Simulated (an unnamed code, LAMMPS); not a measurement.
# Na+ FSI- in dimethoxyethane and ethylene carbonate and a fluorinated ether (TTE), from a frame at 350 K (144 atoms): geometry optimisation, part 2 of 3

Wanted: the relaxed structure of Na+ FSI- in dimethoxyethane and ethylene carbonate and a fluorinated ether (TTE), from a frame at 350 K (144 atoms) and its electronic structure.

unnamed code; Kohn-Sham DFT, PBE+D3(BJ), PAW (set soft_2), plane waves.

The cell: 36 F, 34 C, 22 O, 44 H, 2 N, 4 S and 2 Na. The network of contacts between molecules at the start is that of the classical potential that made the cell. Sampling is at Γ alone, for a cell whose shortest periodic width is 12 Å.

So far. Step 3 (Single point at the start): Neighbours are counted within 1.34 Å (H-C), 1.62 Å (F-C), 1.98 Å (F-S), 2.61 Å (F-Na), 1.85 Å (C-C), 1.73 Å (C-O), 1.88 Å (O-S), 3.02 Å (O-Na), 2.02 Å (S-N).

## 4. Cell and atoms relaxed

Cell and atoms are freed together, to release stress as well as forces.

input.yaml reads:

```yaml
crystal:
  lattice:
    - [12.40461, 0.0, 0.0]
    - [0.0, 12.40461, 0.0]
    - [0.0, 0.0, 12.40461]
  atoms:
    [... the 144 atom lines of step 3 ...]
kpoints:
  mp_grid: { grid: [1, 1, 1] }
hamiltonian:
  xc: pbe
  dispersion: d3bj
scf:
  occupations: { method: fermi_dirac, width: 0.05 }
output:
  forces: true
relax:
  f_tol: 0.03
  max_steps: 200
  cell: {}
```

Started as:

```sh
> dft run input.yaml --threads 4 --pin off --max-ram 8192MiB --backend cpu --events-out ev --progress --plain --runs-dir out
```

Numbers of over 12 decimals in the logs are rounded to 6 here.

Output:

```text
[...]
Crystal: 144 atoms, lattice volume = 1908.751 Å³
Basis set: ecut = 420 eV, 37385 PW (Γ), exchange–correlation on 180×180×180 points (8 copies of the dense FFT grid, shifted against one another)
Bands: 452, of which v1, the nominal top of the filled ones, is band 308 counted from 1 (307 counted from 0)
Symmetry: 1 space group operations
[...]
k-points: 1
[...]
SCF iter   1: F=—  HF=-58134.275187 eV  |F-HF|=—  |Δ(HF+E_count)|=         —  Δρ=5.80e-3  dr2=7.74e-1  ethr=1.77e-3  ⟨swp⟩=6.0  Hψ=1936  notcnv=0  defer=109
[...]
SCF iter  11: F=-58134.021843 eV  HF=-58134.021843 eV  |F-HF|=8.64e-9  |Δ(HF+E_count)|=   2.86e-8  Δρ=8.71e-7  dr2=1.79e-8  ethr=1.62e-11  ⟨swp⟩=4.0  Hψ=1212  notcnv=0
SCF 1 converged in 11 iterations: F = -58134.021843 eV  dr2 = 1.79e-8
[...]
relax step   1: F+E_penalty+E_count = -58134.02184311 eV  Δ(F+E_penalty+E_count) = +0.000e0 eV  max|allowed force component| = 6.898e0 eV/Å  Δτ_max = 0.0000 Å  P = +1.481 GPa  Ω = 1908.751 Å³  (11 SCF iters, dr2 threshold 1.00e-7 eV, accepted)
[... from here on, the SCF cycles and remarks between the steps are left out ...]
relax step   2: F+E_penalty+E_count = -58140.43047473 eV  Δ(F+E_penalty+E_count) = -6.409e0 eV  max|allowed force component| = 4.113e0 eV/Å  Δτ_max = 0.1987 Å  P = +0.163 GPa  Ω = 1945.788 Å³  energy of the carried Pulay correction = -1.167e-1 eV  (7 SCF iters, dr2 threshold 1.44e-5 eV, accepted)
relax step   3: F+E_penalty+E_count = -58142.71674307 eV  Δ(F+E_penalty+E_count) = -2.286e0 eV  max|allowed force component| = 2.308e0 eV/Å  Δτ_max = 0.1908 Å  P = -0.353 GPa  Ω = 1968.153 Å³  energy of the carried Pulay correction = -1.861e-1 eV  (7 SCF iters, dr2 threshold 1.44e-5 eV, accepted)
relax step   4: F+E_penalty+E_count = -58143.56663901 eV  Δ(F+E_penalty+E_count) = -8.499e-1 eV  max|allowed force component| = 1.531e0 eV/Å  Δτ_max = 0.1906 Å  P = -0.296 GPa  Ω = 1934.376 Å³  energy of the carried Pulay correction = -8.099e-2 eV  (8 SCF iters, dr2 threshold 1.44e-5 eV, accepted)
relax step   5: F+E_penalty+E_count = -58144.04203877 eV  Δ(F+E_penalty+E_count) = -4.754e-1 eV  max|allowed force component| = 6.958e-1 eV/Å  Δτ_max = 0.1946 Å  P = -0.297 GPa  Ω = 1921.301 Å³  energy of the carried Pulay correction = -3.980e-2 eV  (8 SCF iters, dr2 threshold 1.44e-5 eV, accepted)
relax step   6: F+E_penalty+E_count = -58144.30302027 eV  Δ(F+E_penalty+E_count) = -2.610e-1 eV  max|allowed force component| = 3.808e-1 eV/Å  Δτ_max = 0.1915 Å  P = -0.316 GPa  Ω = 1918.933 Å³  energy of the carried Pulay correction = -3.231e-2 eV  (8 SCF iters, dr2 threshold 1.44e-5 eV, accepted)
relax step   7: F+E_penalty+E_count = -58144.53490705 eV  Δ(F+E_penalty+E_count) = -2.319e-1 eV  max|allowed force component| = 3.351e-1 eV/Å  Δτ_max = 0.1911 Å  P = -0.185 GPa  Ω = 1905.529 Å³  energy of the carried Pulay correction = +1.026e-2 eV  (8 SCF iters, dr2 threshold 9.07e-6 eV, accepted)
relax step   8: F+E_penalty+E_count = -58144.68217363 eV  Δ(F+E_penalty+E_count) = -1.473e-1 eV  max|allowed force component| = 2.514e-1 eV/Å  Δτ_max = 0.1949 Å  P = -0.141 GPa  Ω = 1899.554 Å³  energy of the carried Pulay correction = +2.933e-2 eV  (8 SCF iters, dr2 threshold 7.02e-6 eV, accepted)
relax step   9: F+E_penalty+E_count = -58144.76840831 eV  Δ(F+E_penalty+E_count) = -8.623e-2 eV  max|allowed force component| = 5.056e-1 eV/Å  Δτ_max = 0.1947 Å  P = -0.086 GPa  Ω = 1894.701 Å³  energy of the carried Pulay correction = +4.487e-2 eV  (8 SCF iters, dr2 threshold 3.95e-6 eV, accepted)
relax step  10: F+E_penalty+E_count = -58144.84181710 eV  Δ(F+E_penalty+E_count) = -7.341e-2 eV  max|allowed force component| = 3.092e-1 eV/Å  Δτ_max = 0.1903 Å  P = -0.084 GPa  Ω = 1889.500 Å³  energy of the carried Pulay correction = +6.157e-2 eV  (7 SCF iters, dr2 threshold 1.44e-5 eV, accepted)
relax step  11: F+E_penalty+E_count = -58144.87089286 eV  Δ(F+E_penalty+E_count) = -2.908e-2 eV  max|allowed force component| = 5.158e-1 eV/Å  Δτ_max = 0.0938 Å  P = +0.274 GPa  Ω = 1887.751 Å³  energy of the carried Pulay correction = +6.719e-2 eV  (7 SCF iters, dr2 threshold 5.98e-6 eV, accepted)
relax step  12: F+E_penalty+E_count = -58144.91439108 eV  Δ(F+E_penalty+E_count) = -4.350e-2 eV  max|allowed force component| = 4.400e-1 eV/Å  Δτ_max = 0.1948 Å  P = -0.320 GPa  Ω = 1881.106 Å³  energy of the carried Pulay correction = +8.861e-2 eV  (8 SCF iters, dr2 threshold 1.44e-5 eV, accepted)
relax step  13: F+E_penalty+E_count = -58144.93706911 eV  Δ(F+E_penalty+E_count) = -2.268e-2 eV  max|allowed force component| = 1.940e-1 eV/Å  Δτ_max = 0.1154 Å  P = -0.026 GPa  Ω = 1884.177 Å³  energy of the carried Pulay correction = +7.870e-2 eV  (7 SCF iters, dr2 threshold 1.21e-5 eV, accepted)
relax step  14: F+E_penalty+E_count = -58144.96316821 eV  Δ(F+E_penalty+E_count) = -2.610e-2 eV  max|allowed force component| = 9.425e-2 eV/Å  Δτ_max = 0.1499 Å  P = -0.043 GPa  Ω = 1884.209 Å³  energy of the carried Pulay correction = +7.860e-2 eV  (8 SCF iters, dr2 threshold 2.35e-6 eV, accepted)
[...]
relax step 132: F+E_penalty+E_count = -58145.63850035 eV  Δ(F+E_penalty+E_count) = +3.192e-2 eV  max|allowed force component| = 2.454e-2 eV/Å  Δτ_max = 0.0000 Å  P = -0.009 GPa  Ω = 1740.255 Å³  stress off target by 7.35e-2 GPa  SCF on the basis re-selected at this cell (its energy is not comparable with the rows above)  (6 SCF iters)
[...]
relax step 134: F+E_penalty+E_count = -58145.65931464 eV  Δ(F+E_penalty+E_count) = -3.441e-3 eV  max|allowed force component| = 4.191e-2 eV/Å  Δτ_max = 0.0573 Å  P = -0.051 GPa  Ω = 1736.767 Å³  energy of the carried Pulay correction = +1.321e-2 eV  (8 SCF iters, dr2 threshold 2.38e-7 eV, accepted)
relax step 135: F+E_penalty+E_count = -58145.66670350 eV  Δ(F+E_penalty+E_count) = -7.389e-3 eV  max|allowed force component| = 1.132e-1 eV/Å  Δτ_max = 0.1941 Å  P = -0.073 GPa  Ω = 1735.932 Å³  energy of the carried Pulay correction = +1.633e-2 eV  (9 SCF iters, dr2 threshold 1.10e-7 eV, accepted)
relax step 136: F+E_penalty+E_count = -58145.67894870 eV  Δ(F+E_penalty+E_count) = -1.225e-2 eV  max|allowed force component| = 1.394e-1 eV/Å  Δτ_max = 0.1937 Å  P = +0.036 GPa  Ω = 1733.361 Å³  energy of the carried Pulay correction = +2.532e-2 eV  (9 SCF iters, dr2 threshold 8.01e-7 eV, accepted)
relax step 137: F+E_penalty+E_count = -58145.67072371 eV  Δ(F+E_penalty+E_count) = +8.225e-3 eV  max|allowed force component| = 1.729e-1 eV/Å  Δτ_max = 0.1164 Å  P = -0.069 GPa  Ω = 1736.068 Å³  energy of the carried Pulay correction = +1.579e-2 eV  (8 SCF iters, dr2 threshold 1.21e-6 eV, accepted)
relax step 138: F+E_penalty+E_count = -58145.63896774 eV  Δ(F+E_penalty+E_count) = +3.176e-2 eV  max|allowed force component| = 2.697e-1 eV/Å  Δτ_max = 0.1914 Å  P = +0.046 GPa  Ω = 1742.456 Å³  energy of the carried Pulay correction = -7.458e-3 eV  (8 SCF iters, dr2 threshold 1.87e-6 eV, rejected (line search))
relax step 139: F+E_penalty+E_count = -58145.66622046 eV  Δ(F+E_penalty+E_count) = +4.503e-3 eV  max|allowed force component| = 4.207e-2 eV/Å  Δτ_max = 0.0940 Å  P = +0.008 GPa  Ω = 1738.354 Å³  energy of the carried Pulay correction = +7.565e-3 eV  (12 SCF iters, accepted)
relax step 140: F+E_penalty+E_count = -58145.67148582 eV  Δ(F+E_penalty+E_count) = -5.265e-3 eV  max|allowed force component| = 3.278e-2 eV/Å  Δτ_max = 0.0350 Å  P = +0.011 GPa  Ω = 1737.160 Å³  energy of the carried Pulay correction = +1.181e-2 eV  (8 SCF iters, dr2 threshold 1.11e-7 eV, accepted)
relax step 141: F+E_penalty+E_count = -58145.67335402 eV  Δ(F+E_penalty+E_count) = -1.868e-3 eV  max|allowed force component| = 3.868e-2 eV/Å  Δτ_max = 0.0696 Å  P = -0.012 GPa  Ω = 1736.799 Å³  energy of the carried Pulay correction = +1.310e-2 eV  (9 SCF iters, dr2 threshold 6.72e-8 eV, accepted)
relax step 142: F+E_penalty+E_count = -58145.67194199 eV  Δ(F+E_penalty+E_count) = +1.412e-3 eV  max|allowed force component| = 1.287e-2 eV/Å  Δτ_max = 0.0119 Å  P = -0.002 GPa  Ω = 1737.317 Å³  energy of the carried Pulay correction = +1.128e-2 eV  (7 SCF iters, dr2 threshold 9.35e-8 eV, accepted)
relax step 143: F+E_penalty+E_count = -58145.67065586 eV  Δ(F+E_penalty+E_count) = +1.286e-3 eV  max|allowed force component| = 1.216e-2 eV/Å  Δτ_max = 0.0000 Å  P = -0.001 GPa  Ω = 1737.317 Å³  stress off target by 5.27e-2 GPa  SCF on the basis re-selected at this cell (its energy is not comparable with the rows above)  (6 SCF iters)
relax step 144: F+E_penalty+E_count = -58145.67592955 eV  Δ(F+E_penalty+E_count) = -5.274e-3 eV  max|allowed force component| = 2.217e-2 eV/Å  Δτ_max = 0.0169 Å  P = +0.004 GPa  Ω = 1736.514 Å³  energy of the carried Pulay correction = +3.108e-3 eV  (9 SCF iters, dr2 threshold 6.95e-9 eV, accepted)
relax step 145: F+E_penalty+E_count = -58145.67551240 eV  Δ(F+E_penalty+E_count) = +4.171e-4 eV  max|allowed force component| = 2.233e-2 eV/Å  Δτ_max = 0.0000 Å  P = +0.004 GPa  Ω = 1736.514 Å³  stress off target by 3.90e-2 GPa  SCF on the basis re-selected at this cell (its energy is not comparable with the rows above)  (5 SCF iters)
[...]
SCF converged after 5 iterations
Free energy (F): -58145.675512 eV
[...]
Internal energy: -58145.675512 eV  (E = F + TS)
E sigma→0 (E₀):  -58145.675512 eV
Fermi energy:    2.685442 eV
[...]
--- Forces (eV/Å), atoms counted from 1 ---
  atom   1  F      0.00068366    -0.00173783    -0.00022915
  atom   2  C      0.00181461    -0.00178319    -0.00375201
  atom   3  F     -0.00321770     0.00248002     0.00340708
  atom   4  C      0.00160610    -0.00131115     0.00128630
  atom   5  F     -0.00187101    -0.00080477     0.00122336
  atom   6  F      0.00217487     0.00051454     0.00005946
  atom   7  O      0.00022366     0.00121762    -0.00275057
  atom   8  C      0.00093071    -0.00133583     0.00118828
  atom   9  C     -0.00158929     0.00057972    -0.01009725
  atom  10  F      0.00114315     0.00223473     0.00292510
  atom  11  F     -0.00259010     0.00033607     0.00391248
  atom  12  C      0.00406557    -0.00173724    -0.00046564
  atom  13  F     -0.00127328     0.00019573     0.00077029
  atom  14  F      0.00168634    -0.00216397    -0.00133108
[...]
atom 143  Na     0.00075375     0.00243874    -0.00239238
  atom 144  Na    -0.00241643    -0.00006288    -0.00110756
  max |Σ_I F_I| component: 7.84e-6 eV/Å
--- Stress (GPa, compression-positive) ---
        0.002113       0.015807       0.028112
        0.015807       0.003807       0.006732
        0.028112       0.006732       0.005258
  P = ⅓ Tr σ = 0.0037 GPa (0.037 kbar)
--- Relaxed structure (139 steps of the walk, 133 accepted, 6 SCFs on fresh bases) ---
  F+E_penalty+E_count = -58145.67551240 eV   max|allowed force component| = 2.233e-2 eV/Å   (the final SCF, on the basis selected at the relaxed cell)
  cell:  # Å, volume = 1736.5141 Å³
    - [11.823679, 0.633987, 0.391825]
    - [0.633987, 12.083906, 0.025095]
    - [0.391825, 0.025095, 12.201250]
  atoms:
    - { symbol: F, position: [0.679909, 0.952238, 0.417807] }
    - { symbol: C, position: [0.627458, 0.985664, 0.326048] }
    - { symbol: F, position: [0.523935, 0.043241, 0.357466] }
    - { symbol: C, position: [0.604735, 0.881722, 0.261392] }
[...]
- { symbol: Na, position: [0.384579, 0.203666, 0.350032] }
```

Run time: 24 min. Hardware: 4 threads of Intel Xeon 6975P-C (Granite Rapids), shared host; peak memory 2.9 GiB.

Step by step (22 of 145):

```tsv
step	energy less that of the first step (eV)	largest force component (eV/Å)	pressure (GPa)	volume (Å³)
1	0.0000	6.8978	1.48	1908.75
8	-10.6603	0.2514	-0.14	1899.55
15	-10.9745	0.2464	-0.20	1879.19
22	-11.0750	0.0834	-0.04	1869.05
28	-11.1907	0.1898	-0.05	1856.72
35	-11.2868	0.0847	-0.03	1849.71
42	-11.3551	0.1562	-0.03	1845.76
49	-11.4234	0.2982	-0.03	1842.40
56	-11.4908	0.2928	0.13	1837.46
63	-11.5340	0.0364	-0.02	1835.93
70	-11.5396	0.0221	0.00	1836.58
76	-11.5648	0.0571	-0.04	1786.34
83	-11.5944	0.0412	0.00	1779.87
90	-11.6250	0.1520	-0.10	1776.73
97	-11.6665	0.1596	0.00	1771.01
104	-11.6794	0.1782	-0.18	1771.64
111	-11.7042	0.0672	0.02	1770.55
118	-11.7084	0.0844	-0.08	1774.46
124	-11.6721	0.0825	0.06	1748.72
131	-11.6486	0.0247	0.00	1740.26
138	-11.6171	0.2697	0.05	1742.46
145*	-11.6537	0.0223	0.00	1736.51
```

Relaxation steps marked * repeat the geometry before them on a plane-wave basis chosen anew for their cell, so energy and pressure can jump there. Other such steps can lie between the rows shown. Relaxation steps 30, 82, 91, 104, 110, 138 were tried and not accepted.

```tsv
cell as run	before	after	change
a (Å)	12.405	11.847	-4.5 %
b (Å)	12.405	12.101	-2.5 %
c (Å)	12.405	12.208	-1.6 %
α (°)	90.00	89.67	-0.4 %
β (°)	90.00	86.26	-4.2 %
γ (°)	90.00	83.93	-6.7 %
volume (Å³/atom)	13.26	12.06	-9.0 %
```

The atoms that moved most (Å, as changes of fractional coordinates times the final cell):

```tsv
atom	dx	dy	dz	length
H36	0.000	-0.114	-3.599	3.601
F129	-2.871	-1.297	-1.294	3.406
F29	-2.375	1.483	-1.855	3.358
F21	-1.713	1.603	-2.379	3.341
O128	-2.879	-1.085	-1.132	3.279
F24	-1.247	2.504	0.998	2.969
F31	-0.236	0.300	-2.779	2.805
F32	1.681	0.118	-2.026	2.636
```

The relaxation changed the energy by -80.9 meV/atom, and atoms moved by 1.5 Å r.m.s., 3.6 Å at most.

## 5. Local order after relaxation

Bonds before and after, by the cutoffs listed below:

```tsv
pair	bonds before	bonds after	mean before (Å)	mean after (Å)	spread before (Å)	spread after (Å)
H-C	44	44	1.093	1.098	0.033	0.004
F-C	32	32	1.372	1.370	0.031	0.009
F-S	4	4	1.572	1.617	0.020	0.011
F-Na	6	6	2.493	2.574	0.232	0.125
C-C	16	16	1.519	1.533	0.037	0.014
C-O	26	26	1.415	1.394	0.061	0.066
O-S	8	8	1.443	1.445	0.019	0.006
O-Na	7	7	2.445	2.389	0.141	0.056
S-N	4	4	1.558	1.584	0.046	0.006
```

Density 1.62 g/cm³, 12.06 Å³ an atom.

g(r), total and by pair (bins of 0.2 Å):

```tsv
r (Å)	total	H-H	H-F	H-C	H-O	H-S	H-N
1.00	1.78	0.00	0.00	12.40	0.00	0.00	0.00
1.20	0.77	0.00	0.00	4.75	0.00	0.00	0.00
1.40	2.20	0.00	0.00	0.00	0.00	0.00	0.00
1.60	0.67	0.00	0.00	0.00	0.00	0.00	0.00
1.80	0.51	5.41	0.00	0.00	0.00	0.00	0.00
2.00	0.74	0.00	1.70	0.00	5.20	0.00	0.00
2.20	1.07	0.28	0.08	3.12	1.39	0.00	0.00
2.40	1.38	1.82	0.44	0.15	0.97	0.00	0.00
2.60	0.83	0.77	2.11	1.00	0.85	0.00	1.23
2.80	0.96	0.64	1.80	0.76	0.92	0.00	0.00
3.00	0.74	1.67	0.93	0.87	1.03	0.00	0.86
3.20	0.80	0.49	0.78	0.89	0.99	1.17	0.00
3.40	0.88	0.61	1.00	0.76	1.12	1.71	0.00
3.60	0.95	0.99	0.84	0.97	0.44	2.17	1.18
3.80	0.77	1.04	0.51	0.86	0.54	1.10	2.19
4.00	0.91	0.76	0.90	1.18	0.75	1.21	0.48
4.20	1.06	1.00	1.06	0.84	1.29	0.21	1.80
4.40	1.02	1.03	0.97	0.95	1.06	1.22	1.20
4.60	1.13	1.45	1.43	0.98	0.81	1.12	1.85
4.80	1.09	1.12	1.12	1.05	1.15	0.50	2.05
5.00	1.04	0.85	1.05	1.26	0.74	1.41	1.27
5.20	1.08	0.82	1.05	0.98	0.87	1.31	1.73
5.40	1.01	1.20	0.91	1.10	0.81	0.41	0.54
5.60	1.05	0.98	1.10	0.94	1.09	0.62	0.00
5.80	0.95	0.76	1.01	0.95	0.95	1.40	0.47
```

Bonds by pair of elements; cutoffs follow the first minimum of g(r), held within bounds set by covalent radii, and pairs that aren't listed don't count as bonded:

```tsv
pair A-B	cutoff (Å)	bonds	mean length (Å)	spread (Å)	shortest (Å)	B about A	A about B
H-C	1.34	44	1.10	0.004	1.09	1	1.29
F-C	1.62	32	1.37	0.009	1.35	0.889	0.941
F-S	1.98	4	1.62	0.011	1.6	0.111	1
F-Na	2.97	6	2.57	0.125	2.40	0.167	3
C-C	1.85	16	1.53	0.014	1.51	0.941	0.941
C-O	1.73	26	1.39	0.066	1.22	0.765	1.18
O-S	1.88	8	1.45	0.006	1.44	0.364	2
O-Na	2.93	7	2.39	0.056	2.34	0.318	3.5
S-N	1.98	4	1.58	0.006	1.57	1	2
```

How many atoms have how many bonded neighbours:

```tsv
element	mean	1	2	3	4	6	7
C	3.94	0	0	2	32	0	0
F	1.17	30	6	0	0	0	0
H	1	44	0	0	0	0	0
N	2	0	2	0	0	0	0
Na	6.5	0	0	0	0	1	1
O	1.86	5	15	2	0	0	0
S	4	0	0	0	4	0	0
```

Bond angles (no mean is given where the spread exceeds 20°):

```tsv
angle	count	mean (°)	spread (°)
C-C-F	40	109	1.2
H-C-O	36	110	1.8
C-C-H	32	111	1.9
H-C-H	24	109	0.8
F-Na-O	20	-	-
```

Bond length by coordination (bonds to H left out):

```tsv
element	coordination	atoms	mean bond length (Å)
C	3	2	1.30
C	4	32	1.44
F	1	30	1.40
F	2	6	1.98
Na	6	1	2.44
Na	7	1	2.50
O	1	5	1.44
O	2	15	1.56
O	3	2	1.75
```

Rings of the network by King's shortest-path rule, up to 12 atoms, one path for each pair of neighbours; H, halogens, alkali and alkaline-earth atoms are left out, and the last column divides by all other atoms, bonded or not:

```tsv
ring size (atoms)	rings	per network atom
5	2	0.032
```

With the cutoffs above, 94 % of C atoms have 4, 83 % of F atoms have 1, all H atoms have 1 and all N atoms have 2 bonded neighbours. The C-C-F angle averages 109° with a spread of 1.2°. All rings counted have 5 atoms.

(Continued in part 3 of 3.)

[Logs are printed without paths, hosts, clocks, repeated set-up lines and the standing remarks that a program may print on its own settings, such as how far it seeks lower states.]

[Hosts, paths, dates, database ids (printed as entryN), source tags and the programs' standing remarks are cut or masked in the printed files.]
